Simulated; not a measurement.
# Scatterers in a linear Ti chain, part 4 of 7

Which defect blocks the current most, and in which spin?

DFT PBE, plane waves, PAW; relaxation of a chain's period (the session's first sound run).

So far, conductance of the junction (G₀): step 4 (the open system, 12 atoms, defect one atom moved sideways …) 1.88. Also absolute moment (μB): step 2 (relaxation of atoms and period) 3.02; step 3 (channels of the lead, other starting moments, k-mesh 1×1×31) 3.02.

### 6. Relaxation of the scattering region, 13 atoms, defect H placed at the side, bridge site

This step: DFT PBE, plane waves, PAW; relaxation of a junction in a chain, ends held.

System of this step: linear Ti chain, H placed at the side, bridge site. The cell holds 13 atoms: 12 Ti and 1 H. Cell: a = 7.500 Å, b = 7.500 Å, c = 31.569 Å, α = 90.0°, β = 90.0°, γ = 90.0°. Regions: held atoms, 7 atoms (7 Ti); free atoms, 6 atoms (5 Ti and 1 H). Vacuum lies along a and b. The structure's axis is c.

6 atoms at the defect are free to relax, while 7 stay where the perfect chain has them, so that the ends still repeat as a lead.

File input.yaml:

```yaml
crystal:
  lattice:
    - [7.5, 0.0, 0.0]
    - [0.0, 7.5, 0.0]
    - [0.0, 0.0, 31.5688978395]
  atoms:
    - { symbol: Ti, position: [0.5, 0.5, 0.0], spin: 1.94 }
    - { symbol: Ti, position: [0.5, 0.5, 0.083333333], spin: 1.94 }
    - { symbol: Ti, position: [0.5, 0.5, 0.166666667], spin: 1.94 }
    - { symbol: Ti, position: [0.5, 0.5, 0.25], spin: 1.94 }
    - { symbol: Ti, position: [0.5, 0.5, 0.333333333], spin: 1.94 }
    - { symbol: Ti, position: [0.5, 0.5, 0.416666667], spin: 1.94 }
    - { symbol: Ti, position: [0.5, 0.5, 0.5], spin: 1.94 }
    - { symbol: Ti, position: [0.5, 0.5, 0.583333333], spin: 1.94 }
    - { symbol: Ti, position: [0.5, 0.5, 0.666666667], spin: 1.94 }
    - { symbol: Ti, position: [0.5, 0.5, 0.75], spin: 1.94 }
    - { symbol: Ti, position: [0.5, 0.5, 0.833333333], spin: 1.94 }
    - { symbol: Ti, position: [0.5, 0.5, 0.916666667], spin: 1.94 }
    - { symbol: H, position: [0.5, 0.647172056, 0.547135] }
magnetization:
  spin_polarized: true
kpoints:
  mp_grid: { grid: [1, 1, 2] }
scf:
  occupations: { method: fermi_dirac, width: 0.05 }
hamiltonian:
  xc: pbe
relax:
  constraints: [{ sites: [0, 1, 2, 3, 9, 10, 11] }]
  f_tol: 0.03
  max_steps: 40
```

The run is started by

```console
dft run input.yaml --threads 4 --pin off --max-ram 8192MiB --backend cpu --events-out ev --progress --plain --runs-dir out
```

Numbers of over 12 decimals in the logs are rounded to 6 here.

What it wrote:

```text
[...]
Crystal: 13 atoms, lattice volume = 1775.751 Å³
Basis set: ecut = 420 eV, 34681 PW (Γ), exchange–correlation on 108×108×432 points (8 copies of the dense FFT grid, shifted against one another)
Bands: 101, of which v1, the nominal top of the filled ones, is band 73 counted from 1 (72 counted from 0)
Symmetry: 2 space group operations
[...]
k-points: 2
[...]
Starting moments: Σ|m| = 23.28 μB on 12 of 13 sites
[...]
SCF iter   1: F=—  HF=-29961.870009 eV  |F-HF|=—  |Δ(HF+E_count)|=         —  Δρ=1.34e-2 (↑1.21e-2 ↓1.34e-2)  dr2=2.38e1  dr2_m=9.18e-2  M=24.601 μB ∫|m|=24.621 μB  β_m=0.30  ethr=3.10e-3  ⟨swp⟩=8.2  Hψ=1601  notcnv=0
[...]
SCF iter  20: F=-29968.412899 eV  HF=-29968.412898 eV  |F-HF|=4.57e-7  |Δ(HF+E_count)|=   1.87e-6  Δρ=8.97e-6 (↑8.97e-6 ↓5.57e-6)  dr2=1.83e-6  dr2_m=5.50e-7  M=35.221 μB ∫|m|=35.244 μB  ethr=2.16e-9  ⟨swp⟩=2.2  Hψ=1263  notcnv=0
[...]
SCF 1 converged in 20 iterations: F = -29968.412899 eV  dr2 = 1.83e-6
[...]
relax step   1: F+E_penalty+E_count = -29968.41289872 eV  Δ(F+E_penalty+E_count) = +0.000e0 eV  max|allowed force component| = 2.127e0 eV/Å  Δτ_max = 0.0000 Å  (20 SCF iters, dr2 threshold 2.25e-5 eV, accepted)
Bands: 117, of which v1, the nominal top of the filled ones, is band 73 counted from 1 (72 counted from 0)
[...]
SCF iter   8: F=-29968.767983 eV  HF=-29968.767979 eV  |F-HF|=3.76e-6  |Δ(HF+E_count)|=   6.87e-5  Δρ=2.09e-5 (↑1.51e-5 ↓2.09e-5)  dr2=1.96e-5  dr2_m=3.45e-6  M=35.111 μB ∫|m|=35.143 μB  ethr=2.72e-8  ⟨swp⟩=4.8  Hψ=1211  notcnv=0
SCF 2 converged in 8 iterations: F = -29968.767983 eV  dr2 = 1.96e-5
relax step   2: F+E_penalty+E_count = -29968.76798313 eV  Δ(F+E_penalty+E_count) = -3.551e-1 eV  max|allowed force component| = 6.037e-1 eV/Å  Δτ_max = 0.1439 Å  (8 SCF iters, dr2 threshold 1.00e-4 eV, accepted)
SCF iter   1: F=—  HF=-29968.671072 eV  |F-HF|=—  |Δ(HF+E_count)|=         —  Δρ=4.88e-3 (↑4.88e-3 ↓2.99e-3)  dr2=4.04e-1  dr2_m=1.71e-1  M=34.691 μB ∫|m|=34.732 μB  β_m=0.30  ethr=2.11e-3  ⟨swp⟩=5.5  Hψ=1339  notcnv=0  defer=9
[...]
SCF iter   9: F=-29968.893388 eV  HF=-29968.893390 eV  |F-HF|=1.73e-6  |Δ(HF+E_count)|=   5.75e-5  Δρ=1.66e-5 (↑1.66e-5 ↓1.10e-5)  dr2=8.48e-6  dr2_m=1.86e-6  M=34.673 μB ∫|m|=34.711 μB  ethr=1.57e-8  ⟨swp⟩=2.8  Hψ=1475  notcnv=0
SCF 3 converged in 9 iterations: F = -29968.893388 eV  dr2 = 8.48e-6
[...]
relax step   3: F+E_penalty+E_count = -29968.89338783 eV  Δ(F+E_penalty+E_count) = -1.254e-1 eV  max|allowed force component| = 3.256e-1 eV/Å  Δτ_max = 0.1934 Å  (9 SCF iters, dr2 threshold 2.28e-5 eV, accepted)
[... from here on, the SCF cycles and remarks between the steps are left out ...]
relax step   4: F+E_penalty+E_count = -29969.29503956 eV  Δ(F+E_penalty+E_count) = -4.017e-1 eV  max|allowed force component| = 2.075e0 eV/Å  Δτ_max = 0.1993 Å  (17 SCF iters, dr2 threshold 8.55e-6 eV, accepted)
relax step   5: F+E_penalty+E_count = -29969.54664642 eV  Δ(F+E_penalty+E_count) = -2.516e-1 eV  max|allowed force component| = 2.113e0 eV/Å  Δτ_max = 0.1946 Å  (10 SCF iters, dr2 threshold 1.00e-4 eV, accepted)
relax step   6: F+E_penalty+E_count = -29969.70452204 eV  Δ(F+E_penalty+E_count) = -1.579e-1 eV  max|allowed force component| = 6.119e-1 eV/Å  Δτ_max = 0.1950 Å  (8 SCF iters, dr2 threshold 1.00e-4 eV, accepted)
relax step   7: F+E_penalty+E_count = -29969.75092912 eV  Δ(F+E_penalty+E_count) = -4.641e-2 eV  max|allowed force component| = 1.327e-1 eV/Å  Δτ_max = 0.1944 Å  (11 SCF iters, dr2 threshold 3.14e-5 eV, accepted)
relax step   8: F+E_penalty+E_count = -29969.77221746 eV  Δ(F+E_penalty+E_count) = -2.129e-2 eV  max|allowed force component| = 1.546e-1 eV/Å  Δτ_max = 0.2000 Å  (20 SCF iters, dr2 threshold 1.10e-6 eV, accepted)
relax step   9: F+E_penalty+E_count = -29969.78995037 eV  Δ(F+E_penalty+E_count) = -1.773e-2 eV  max|allowed force component| = 9.875e-2 eV/Å  Δτ_max = 0.1995 Å  (23 SCF iters, dr2 threshold 1.49e-6 eV, accepted)
relax step  10: F+E_penalty+E_count = -29969.78647010 eV  Δ(F+E_penalty+E_count) = +3.480e-3 eV  max|allowed force component| = 1.838e-1 eV/Å  Δτ_max = 0.2000 Å  (22 SCF iters, dr2 threshold 3.98e-6 eV, rejected (line search))
relax step  11: F+E_penalty+E_count = -29969.80082970 eV  Δ(F+E_penalty+E_count) = -1.088e-2 eV  max|allowed force component| = 5.323e-2 eV/Å  Δτ_max = 0.0969 Å  (26 SCF iters, accepted)
relax step  12: F+E_penalty+E_count = -29969.80257451 eV  Δ(F+E_penalty+E_count) = -1.745e-3 eV  max|allowed force component| = 2.201e-2 eV/Å  Δτ_max = 0.0975 Å  (23 SCF iters, accepted)
relax step  13: F+E_penalty+E_count = -29969.80307912 eV  Δ(F+E_penalty+E_count) = -5.046e-4 eV  max|allowed force component| = 9.360e-3 eV/Å  Δτ_max = 0.0264 Å  (16 SCF iters, accepted)
relax step  14: F+E_penalty+E_count = -29969.80345603 eV  Δ(F+E_penalty+E_count) = -3.769e-4 eV  max|allowed force component| = 1.511e-2 eV/Å  Δτ_max = 0.0366 Å  (20 SCF iters, accepted)
SCF iter   1: F=—  HF=-29969.781144 eV  |F-HF|=—  |Δ(HF+E_count)|=         —  Δρ=1.65e-3 (↑1.65e-3 ↓1.48e-3)  dr2=7.25e-2  dr2_m=2.70e-2  M=30.911 μB ∫|m|=30.951 μB  β_m=0.30  ethr=6.19e-4  ⟨swp⟩=4.8  Hψ=1081  notcnv=0  defer=43
[...]
SCF iter  20: F=-29969.803542 eV  HF=-29969.803542 eV  |F-HF|=8.35e-9  |Δ(HF+E_count)|=   7.91e-8  Δρ=1.01e-6 (↑1.01e-6 ↓2.65e-7)  dr2=4.64e-8  dr2_m=4.08e-9  M=30.917 μB ∫|m|=30.958 μB  ethr=3.18e-11  ⟨swp⟩=2.0  Hψ=1355  notcnv=0
SCF 15 converged in 20 iterations: F = -29969.803542 eV  dr2 = 4.64e-8
relax step  15: F+E_penalty+E_count = -29969.80354168 eV  Δ(F+E_penalty+E_count) = -8.565e-5 eV  max|allowed force component| = 2.736e-2 eV/Å  Δτ_max = 0.0737 Å  (20 SCF iters, accepted)
an SCF from ferrimagnetic starting moments (2.09, 2.11, 2.08, 2.08, 2.10, 2.05, -1.94, -1.94, 2.05, 2.08, 2.11, 2.10, 0.00 Bohr magnetons, atom by atom) was not made, so that it is not known whether that order lies lower: the deck asks for what bars it, or types moments that do (magnetization.spin_polarized, in the input reference, names some of the keys), or the run goes by scf.lower_state_search: light, the default, which as a rule tries one only behind a close that has lost an order of both signs, or on which an open d or half-filled 4f shell of a PAW file has lost a moment that was set nearer to Hund's than to what is left; [rest of the remark cut]
SCF converged after 20 iterations
Magnetization: 30.9170 μB (87.9585 up, 57.0415 down)
Absolute magnetization: 30.9584 μB (∫|ρ↑−ρ↓|, with the PAW one-centre terms)
[...]
Per-site moments (μB) at R_I (Å): [(1.938492, 1.085181), (1.955143, 1.085181), (1.924857, 1.085181), (1.934160, 1.085181), (1.784002, 0.991975), (1.741062, 0.991975), (0.319206, 0.760280), (0.312684, 0.760153), (1.829309, 1.039140), (1.855729, 1.039140), (1.948923, 1.085181), (1.946836, 1.085181), (0.00353198, 0.760153)]
Free energy (F): -29969.803542 eV
[...]
Internal energy: -29969.690856 eV  (E = F + TS)
E sigma→0 (E₀):  -29969.747199 eV
Entropy (-TS):   -0.112685 eV (-8.668 meV/atom)
Fermi energy:    -1.194347 eV
[...]
--- Forces (eV/Å), atoms counted from 1 ---
  atom   1  Ti     0.00000000     0.02299979    -0.04306455
  atom   2  Ti     0.00000000    -0.03257389    -0.19481754
  atom   3  Ti     0.00000000     0.01447556     0.71478968
  atom   4  Ti     0.00000000     0.01397929    -0.15633500
  atom   5  Ti     0.00000000    -0.00585559     0.00010462
  atom   6  Ti     0.00000000    -0.00365431     0.02492298
  atom   7  Ti     0.00000000     0.00545069    -0.01611416
  atom   8  Ti     0.00000000    -0.00314954    -0.00064282
  atom   9  Ti     0.00000000    -0.00091192     0.02736281
  atom  10  Ti     0.00000000     0.00002385    -0.71224376
  atom  11  Ti     0.00000000     0.02246947     0.31926681
  atom  12  Ti     0.00000000    -0.03668664     0.04384803
  atom  13  H      0.00000000     0.00360411    -0.00699550
  max |Σ_I F_I| component: 1.71e-4 eV/Å
--- Relaxed structure (15 steps of the walk, 14 accepted, 0 SCFs on fresh bases) ---
  F+E_penalty+E_count = -29969.80354168 eV   max|allowed force component| = 2.736e-2 eV/Å
  atoms:
    - { symbol: Ti, position: [0.5, 0.5, 0.0] }
    - { symbol: Ti, position: [0.5, 0.5, 0.083333333] }
    - { symbol: Ti, position: [0.5, 0.5, 0.166666667] }
    - { symbol: Ti, position: [0.5, 0.5, 0.25] }
    - { symbol: Ti, position: [0.5, 0.370992, 0.342225] }
    - { symbol: Ti, position: [0.5, 0.530920, 0.408249] }
    - { symbol: Ti, position: [0.5, 0.481490, 0.507119] }
    - { symbol: Ti, position: [0.5, 0.466686, 0.569898] }
    - { symbol: Ti, position: [0.5, 0.466583, 0.670598] }
    - { symbol: Ti, position: [0.5, 0.5, 0.75] }
    - { symbol: Ti, position: [0.5, 0.5, 0.833333333] }
    - { symbol: Ti, position: [0.5, 0.5, 0.916666667] }
    - { symbol: H, position: [0.5, 0.680811, 0.541269] }
```

The job ended after 6.1 min (4 threads of Intel Xeon Platinum 8488C (Sapphire Rapids), shared host; peak memory 3.8 GiB).

The steps of the relaxation:

| step | energy less that of the first step (eV) | largest force component (eV/Å) |
| --- | --- | --- |
| 1 | 0.0000 | 2.1266 |
| 2 | -0.3551 | 0.6037 |
| 3 | -0.4805 | 0.3256 |
| 4 | -0.8821 | 2.0748 |
| 5 | -1.1337 | 2.1133 |
| 6 | -1.2916 | 0.6119 |
| 7 | -1.3380 | 0.1327 |
| 8 | -1.3593 | 0.1546 |
| 9 | -1.3771 | 0.0988 |
| 10 | -1.3736 | 0.1838 |
| 11 | -1.3879 | 0.0532 |
| 12 | -1.3897 | 0.0220 |
| 13 | -1.3902 | 0.0094 |
| 14 | -1.3906 | 0.0151 |
| 15 | -1.3906 | 0.0274 |

Relaxation step 10 was tried and not accepted.

Forces are held to the 2 operations that the run works with; a distortion that breaks them can't arise in this run.

The atoms that moved most (Å):

| atom | dx | dy | dz | length |
| --- | --- | --- | --- | --- |
| Ti5 | 0.000 | -0.968 | 0.281 | 1.007 |
| Ti8 | 0.000 | -0.250 | -0.424 | 0.492 |
| Ti6 | 0.000 | 0.232 | -0.266 | 0.353 |
| H13 | 0.000 | 0.252 | -0.185 | 0.313 |
| Ti9 | 0.000 | -0.251 | 0.124 | 0.280 |
| Ti7 | 0.000 | -0.139 | 0.225 | 0.264 |

Numbers from this step:

| Property | Result |
| --- | --- |
| energy at zero smearing | -29969.7472 eV |
| total moment | 30.92 μB |
| absolute moment | 30.96 μB |

Site moment by atom:

| atom | site moment (μB) |
| --- | --- |
| Ti1 | 1.94 |
| Ti2 | 1.96 |
| Ti3 | 1.92 |
| Ti4 | 1.93 |
| Ti5 | 1.78 |
| Ti6 | 1.74 |
| Ti7 | 0.32 |
| Ti8 | 0.31 |
| Ti9 | 1.83 |
| Ti10 | 1.86 |
| Ti11 | 1.95 |
| Ti12 | 1.95 |
| H13 | 0.00 |

The largest force component on a free atom ends at 0.027 eV/Å, under the limit of 0.03. H ends nearest to Ti at 1.84 Å and Ti at 1.84 Å. 2 atoms of the wire itself, hydrogen apart, moved by over 0.45 Å, up to 1.01 Å.

### 7. The open system, 13 atoms, defect H placed at the side, bridge site

This step: DFT PBE, plane waves, PAW; transmission of a junction in a chain.

The transmission is computed for this geometry in the same way.

File input.yaml:

```yaml
crystal:
  lattice:
    - [7.5, 0.0, 0.0]
    - [0.0, 7.5, 0.0]
    - [0.0, 0.0, 31.5688978395]
  atoms:
    - { symbol: Ti, position: [0.5, 0.5, 0.0], spin: 1.94 }
    - { symbol: Ti, position: [0.5, 0.5, 0.083333333], spin: 1.94 }
    - { symbol: Ti, position: [0.5, 0.5, 0.166666667], spin: 1.94 }
    - { symbol: Ti, position: [0.5, 0.5, 0.25], spin: 1.94 }
    - { symbol: Ti, position: [0.5, 0.3709915542, 0.3422252372], spin: 1.78 }
    - { symbol: Ti, position: [0.5, 0.530920204, 0.4082489485], spin: 1.74 }
    - { symbol: Ti, position: [0.5, 0.4814896558, 0.5071186022], spin: 0.32 }
    - { symbol: Ti, position: [0.5, 0.4666860069, 0.5698980207], spin: 0.31 }
    - { symbol: Ti, position: [0.5, 0.4665828726, 0.6705981575], spin: 1.83 }
    - { symbol: Ti, position: [0.5, 0.5, 0.75], spin: 1.94 }
    - { symbol: Ti, position: [0.5, 0.5, 0.833333333], spin: 1.94 }
    - { symbol: Ti, position: [0.5, 0.5, 0.916666667], spin: 1.94 }
    - { symbol: H, position: [0.5, 0.6808114363, 0.5412687158] }
magnetization:
  spin_polarized: true
kpoints:
  mp_grid: { grid: [1, 1, 4] }
scf:
  occupations: { method: fermi_dirac, width: 0.05 }
hamiltonian:
  xc: pbe
output:
  transmission:
    e_range: [-2, 2]
    de: 0.035
    kmesh: [1, 1]
    reduced_basis: true
    leads: [[11, 0]]
  dos: { projected: true, e_range: [-4, 3] }
  write_potential: true
  write_density: true
  volumetric_format: npy
```

What it wrote:

```text
[...]
Crystal: 13 atoms, lattice volume = 1775.751 Å³
Basis set: ecut = 420 eV, 34681 PW (Γ)
Bands: 99, of which v1, the nominal top of the filled ones, is band 73 counted from 1 (72 counted from 0)
Symmetry: 2 space group operations
[...]
k-points: 3 of 4 (time reversal used)
[...]
Starting moments: Σ|m| = 19.56 μB on 12 of 13 sites
[...]
SCF iter   1: F=—  HF=-29961.450520 eV  |F-HF|=—  |Δ(HF+E_count)|=         —  Δρ=2.19e-2 (↑2.19e-2 ↓9.96e-3)  dr2=3.23e1  dr2_m=1.70e0  M=26.915 μB ∫|m|=27.053 μB  β_m=0.30  ethr=3.10e-3  ⟨swp⟩=9.0  Hψ=2425  notcnv=0
[...]
SCF iter  28: F=-29969.802182 eV  HF=-29969.802182 eV  |F-HF|=3.08e-8  |Δ(HF+E_count)|=   5.94e-8  Δρ=1.10e-6 (↑1.10e-6 ↓3.63e-7)  dr2=4.40e-8  dr2_m=6.24e-9  M=30.926 μB ∫|m|=30.967 μB  ethr=2.79e-11  ⟨swp⟩=16.7  Hψ=3473  notcnv=0
SCF 1 converged in 28 iterations: F = -29969.802182 eV  dr2 = 4.40e-8
[...]
transmission: 80 of 480 steps passed
transmission: 120 of 480 steps passed
[...]
transmission: 480 of 480 steps passed
Symmetry: 1 space group operations
[...]
SCF iter   4: F=—  HF=-29969.800520 eV  |F-HF|=—  |Δ(HF+E_count)|=   8.33e-3  Δρ=3.38e-4 (↑3.38e-4 ↓4.00e-5)  dr2=8.34e-3  dr2_m=4.26e-4  M=30.920 μB ∫|m|=30.958 μB  ethr=6.90e-7  ⟨swp⟩=1.0  Hψ=1935  notcnv=0
[...]
SCF converged after 28 iterations
Magnetization: 30.9265 μB (87.9632 up, 57.0368 down)
Absolute magnetization: 30.9674 μB (∫|ρ↑−ρ↓|, with the PAW one-centre terms)
[...]
Per-site moments (μB) at R_I (Å): [(1.940929, 1.085181), (1.956477, 1.085181), (1.927307, 1.085181), (1.935743, 1.085181), (1.786790, 0.991975), (1.743137, 0.991975), (0.319172, 0.760280), (0.312893, 0.760153), (1.831288, 1.039140), (1.857507, 1.039140), (1.951107, 1.085181), (1.949112, 1.085181), (0.00381997, 0.760153)]
Free energy (F): -29969.802182 eV
[...]
Internal energy: -29969.680174 eV  (E = F + TS)
E sigma→0 (E₀):  -29969.741178 eV
Entropy (-TS):   -0.122008 eV (-9.385 meV/atom)
Fermi energy:    -1.180990 eV
[...]
--- Band table (eV; the first three rows and the last of 6) ---
  k-point 0 ↑: bands = [... 69 lower, -1.9394, -1.9311, -1.9078, -1.7384, -1.7267, -1.7149, -1.6238, -1.6122, ... 22 higher]
  k-point 1 ↑: bands = [... 69 lower, -1.9466, -1.9342, -1.9104, -1.7484, -1.7188, -1.7108, -1.6234, -1.6127, ... 22 higher]
  k-point 2 ↑: bands = [... 69 lower, -1.9537, -1.9159, -1.8587, -1.8491, -1.7109, -1.7094, -1.6485, -1.6212, ... 22 higher]
  k-point 2 ↓: bands = [... 69 lower, -0.5357, -0.4193, -0.3972, -0.3659, -0.1506, -0.1173, -0.0358, 0.0443, ... 22 higher]
--- Transmission ---
  basis      : 497 plane waves across, 40 finite elements along
  points     : 1, standing for a mesh of 1 x 1
  unconverged: the k-mesh may be too coarse, since an axis without vacuum has one point: set a kmesh with more there, and mesh_tolerance
[...]
filled         : 64.5 meV under the level at which it is neutral
    channels       : 6.000000e0 up, 1.000000e0 down
[...]
junction   : crystal 0 to crystal 0, 0.62 to 29.56 Å
    transmission   : 9.497682e-1 up, 2.594819e-1 down
[...]
conductance    : 8.3768e13 S/m² at 300 K (8.4083e13 on every other energy)
[...]
resistance     : 9.7292e-3 Ω µm² beyond half of each lead's own
```

It took 5 min on 4 threads; peak memory 3.9 GiB; 17 min of CPU time.

This step gave:

```yaml
energy_at_zero_smearing: -29969.7412 eV
total_moment: 30.93 μB
absolute_moment: 30.97 μB
transmission_at_the_energy_nearest_the_fermi_level_spin_up: 0.9498
transmission_at_the_energy_nearest_the_fermi_level_spin_down: 0.2595
step_of_the_lead_s_hamiltonian: 72.6 meV
conductance_of_the_junction: 0.6081 G₀
```

Transmission against energy, zero at the Fermi level:

| energy (eV) | spin up | spin down |
| --- | --- | --- |
| -2.00 | 0.0646 | 0 |
| -1.90 | 0.0935 | 0 |
| -1.79 | 0.156 | 0.103 |
| -1.69 | 0.321 | 0.665 |
| -1.58 | 0.761 | 0.704 |
| -1.48 | 0.172 | 0.761 |
| -1.37 | 0.409 | 0.844 |
| -1.23 | 0.728 | 0.947 |
| -1.12 | 0.596 | 0.991 |
| -1.02 | 0.560 | 0.998 |
| -0.92 | 0.340 | 0.986 |
| -0.81 | 0.671 | 0.944 |
| -0.70 | 1.00 | 0.631 |
| -0.60 | 1.01 | 0.156 |
| -0.53 | 1.31 | 0.299 |
| -0.49 | 0.827 | 0.307 |
| -0.39 | 0.912 | 0.278 |
| -0.28 | 0.936 | 0.247 |
| -0.18 | 0.950 | 0.234 |
| -0.07 | 0.952 | 0.242 |
| -0.01 | 0.950 | 0.259 |
| 0.07 | 0.982 | 0.289 |
| 0.17 | 0.915 | 0.365 |
| 0.28 | 0.908 | 0.340 |
| 0.38 | 0.802 | 1.08 |
| 0.48 | 0.738 | 1.18 |
| 0.59 | 0.962 | 0.846 |
| 0.69 | 0.594 | 0.801 |
| 0.80 | 0.391 | 0.830 |
| 0.91 | 0.546 | 0.825 |
| 1.01 | 0.929 | 0.808 |
| 1.11 | 0.401 | 1.32 |
| 1.22 | 0.0110 | 1.49 |
| 1.36 | 0.00942 | 1.69 |
| 1.47 | 0.0180 | 1.04 |
| 1.57 | 0.0448 | 1.58 |
| 1.68 | 0.351 | 1.35 |
| 1.71 | 0.992 | 1.15 |
| 1.78 | 0.833 | 1.01 |
| 1.85 | 1.07 | 1.43 |
| 1.89 | 1.03 | 1.03 |
| 1.99 | 0.596 | 0.937 |

Open channels of the lead against energy, zero at the Fermi level:

| energy (eV) | spin up | spin down |
| --- | --- | --- |
| -2.000 | 1 | 0 |
| -1.895 | 1 | 0 |
| -1.790 | 1 | 1 |
| -1.685 | 1 | 1 |
| -1.615 | 1 | 1 |
| -1.510 | 1 | 1 |
| -1.405 | 3 | 1 |
| -1.300 | 3 | 1 |
| -1.195 | 3 | 1 |
| -1.090 | 4 | 1 |
| -0.985 | 4 | 1 |
| -0.915 | 4 | 1 |
| -0.810 | 4 | 1 |
| -0.705 | 4 | 1 |
| -0.600 | 4 | 1 |
| -0.495 | 5 | 1 |
| -0.390 | 5 | 1 |
| -0.285 | 5 | 1 |
| -0.215 | 5 | 1 |
| -0.110 | 5 | 1 |
| -0.005 | 6 | 1 |
| 0.100 | 6 | 1 |
| 0.205 | 6 | 1 |
| 0.310 | 5 | 2 |
| 0.415 | 5 | 4 |
| 0.485 | 5 | 4 |
| 0.590 | 5 | 4 |
| 0.695 | 5 | 4 |
| 0.800 | 5 | 4 |
| 0.905 | 3 | 4 |
| 1.010 | 2 | 4 |
| 1.115 | 1 | 5 |
| 1.185 | 1 | 5 |
| 1.290 | 1 | 5 |
| 1.395 | 1 | 5 |
| 1.500 | 1 | 5 |
| 1.605 | 1 | 5 |
| 1.710 | 1 | 6 |
| 1.815 | 3 | 6 |
| 1.885 | 3 | 6 |

Projected DOS an atom over height of the atomic layer and energy from the Fermi level. Layers: Ti Ti Ti Ti Ti Ti Ti H Ti Ti Ti Ti Ti (hydrogen named only where alone); broadened by a Gaussian of 0.15 eV, since few k-points sample the long cell.

Ten even steps from '0' (0.00 states/eV) to '9' (4.93 states/eV), each cell a mean:
```
5556331016555
3323331014242
3133220002113
4363442035534
6566995058956
3233664044333
4534232023254
6657333036566
3334447074333
3233216063223
3343224043424
3442552023533
2221551012322
1101110001011
0000000000000
0000000000000
0000010000000
0000110000000
0010000000110
0000000000000
0000000000000
0000000000000
```
Columns: height of the atomic layer (Å) from 0 to 28.9 (not evenly spaced); rows upwards: energy from the Fermi level (eV) from -3.98 to 1.47.

Site moment by atom:

| atom | site moment (μB) |
| --- | --- |
| Ti1 | 1.94 |
| Ti2 | 1.96 |
| Ti3 | 1.93 |
| Ti4 | 1.94 |
| Ti5 | 1.79 |
| Ti6 | 1.74 |
| Ti7 | 0.32 |
| Ti8 | 0.31 |
| Ti9 | 1.83 |
| Ti10 | 1.86 |
| Ti11 | 1.95 |
| Ti12 | 1.95 |
| H13 | 0.00 |

The conductance is 0.608 G₀, with 6 spin-up and 1 spin-down channels open in the lead. The lead's Hamiltonian steps by 72.6 meV, which the program calls too much for a lead. The largest term of the program's error estimate is 6 %.

(Continued in part 5 of 7.)

[Logs are printed without paths, hosts, clocks, repeated set-up lines and the standing remarks that a program may print on its own settings, such as how far it seeks lower states.]

[Hosts, paths, dates, database ids (printed as entryN), source tags and the programs' standing remarks are cut or masked in the printed files.]
